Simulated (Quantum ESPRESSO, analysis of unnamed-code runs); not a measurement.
Records of electronic-structure calculations.

### SiC (P6_3mc):N_C-V_Si (Si site 1) axial, the line between charges 0/−1 (Quantum ESPRESSO)

The cell holds 95 atoms: 47 Si, 47 C and 1 N. Cell: a = 10.714 Å, b = 10.714 Å, c = 10.126 Å, α = 90.0°, β = 90.0°, γ = 120.0°. It derives from SiC. Nearest the centre at fractional (0.500, 0.500, 0.500): C67 at 2.07 Å, C91 at 2.07 Å, C45 at 2.07 Å, N87 at 2.14 Å, Si50 at 3.07 Å, Si74 at 3.07 Å, Si3 at 3.07 Å, Si73 at 3.07 Å. The cell carries charge −1.

```yaml
method: Quantum ESPRESSO plane-wave DFT, PBE, GBRV 1.5 PBE potentials; relaxation of all atoms of a defect supercell at fixed charge in a uniform background (and 2 further levels or steps)
program: Quantum ESPRESSO 7.5 and analysis of the unnamed code runs 0.2.0
settings_of_one_run: cutoff 612.256 eV, 200 bands, valence N: 5.0, C: 4.0, Si: 4.0 e, potential kinds N: us, C: us, Si: us
cost: 12 runs, 83 min in all on 4 MPI ranks of Arm Neoverse V2, shared host (the runs of this entry)
notes: The cell carries charge −1 in a uniform background. These are differences at fixed charge from uncorrected cell energies; ions beyond the cell can’t answer, so in an ionic host they are too small. No level is placed here, since that needs the host’s edges and a correction. Limits: one start from small random displacements, which can miss a deeper distorted minimum; one cell of 95 atoms at the zone centre, images 10.1 Å apart; that one point can miss the host’s band edges, so a level near an edge may be bound by the sampling alone; PBE makes the gap too small and tends to spread out bound carriers.
delta_q: 0.47 amu½ Å
relaxation_energy_of_charge_0: 0.09 eV
relaxation_energy_of_charge_minus_1: 0.09 eV
huang_rhys_factor_of_charge_minus_1: 1.6
```

The change of charge moves the atoms by ΔQ = 0.47 amu½ Å, and the cell's lattice takes up 0.09 eV (charge 0) and 0.09 eV (charge −1). From the minimum of charge −1 to that of charge 0 the largest moves are 0.02 to 0.03 Å, by 2 C and 8 Si atoms, 3.1 to 4.8 Å from the defect's centre.

[Logs are printed without paths, hosts, clocks, repeated set-up lines and the standing remarks that a program may print on its own settings, such as how far it seeks lower states.]

[Hosts, paths, dates, database ids (printed as entryN), source tags and the programs' standing remarks are cut or masked in the printed files.]
